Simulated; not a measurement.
## Cl-SnSn-Cl chair monolayer: dipole of the cell against applied field, fitted and tested on a withheld row

System: Cl-SnSn-Cl chair monolayer, 2 Cl and 2 Sn in the cell. Cell as run: a = 4.842, b = 4.842, c = 23.427 Å, angles 90.0, 90.0, 120.0°, 4 atoms. From the study “Cl-SnSn-Cl chair monolayer in a perpendicular field”.

Method: plane-wave DFT, PBE-D4, built-in PAW; response to a field along the normal, atoms held. The program's warnings: xc potential rough in thin density. There is no gap over 0.03 eV, with or without the field. Spin-orbit coupling is left out, which matters for the bands of elements this heavy.

Results; the value marked ? is withheld:

```tsv
applied field (V/Å)	dipole of the cell (e·Å)
-0.3	-0.1893
-0.1	?
0	0.0000
0.1	0.0631
0.5	0.3156
```

**Question.** Choose a law, fit it, and give the withheld dipole of the cell (applied field = -0.1 V/Å).

**Law.** In a weak field the induced dipole is proportional to the field, so the points should lie on a straight line whose intercept is the permanent dipole. In symbols, p = c0 + c1 F, with dipole of the cell in e·Å.

**Fit.** Least squares on 4 rows: the means are 0.075 for F and 0.04735 for the value; the sums about the means are Sxx = 0.3275 and Sxy = 0.206695. So c1 = Sxy/Sxx = 0.63113 and c0 = 0.04735 − c1 × 0.075 = 1.5267e-5.

```tsv
applied field (V/Å)	computed	fit	computed − fit
-0.3	-0.1893	-0.18932	0.00002
0	0.0000	0.00002	-0.00002
0.1	0.0631	0.06313	-0.00003
0.5	0.3156	0.31558	0.00002
```

The slope, 0.631 e Å²/V, is the response of the cell; times 14.40 eV Å it is a polarisability volume α of 9.09 Å³. Over the cell's area of 20.31 Å², 4πα/A = 5.62 Å, which in a slab model is d (1 − 1/ε).

**Prediction.** At applied field = -0.1 V/Å the law predicts -0.06310 e·Å. The computed value is -0.0631 e·Å, within one unit of its last digit of the prediction. The row lies between fitted rows, so this is an interpolation. The miss is of the size of the rounding of the printed values.

Wall times in the study that this comes from, which may hold more runs than are used here (PBE-D4, SnCl, 4 atoms, k-mesh 12×12×1, cutoff 420 eV), all on 2 threads of AMD EPYC 7B13 (Zen 3), shared host:

| run | runs | wall time |
| --- | --- | --- |
| SCF, bands and DOS | 2 | 39 to 44 s each |
| SCF and bands | 3 | 22 to 26 s each |

[Logs are printed without paths, hosts, clocks, repeated set-up lines and the standing remarks that a program may print on its own settings, such as how far it seeks lower states.]

[Hosts, paths, dates, database ids (printed as entryN), source tags and the programs' standing remarks are cut or masked in the printed files.]

[Maps of the electrostatic potential energy from the program leave out the sawtooth potential of an applied field or a dipole correction, so their vacuum need not be flat; planar profiles and work functions include it.]
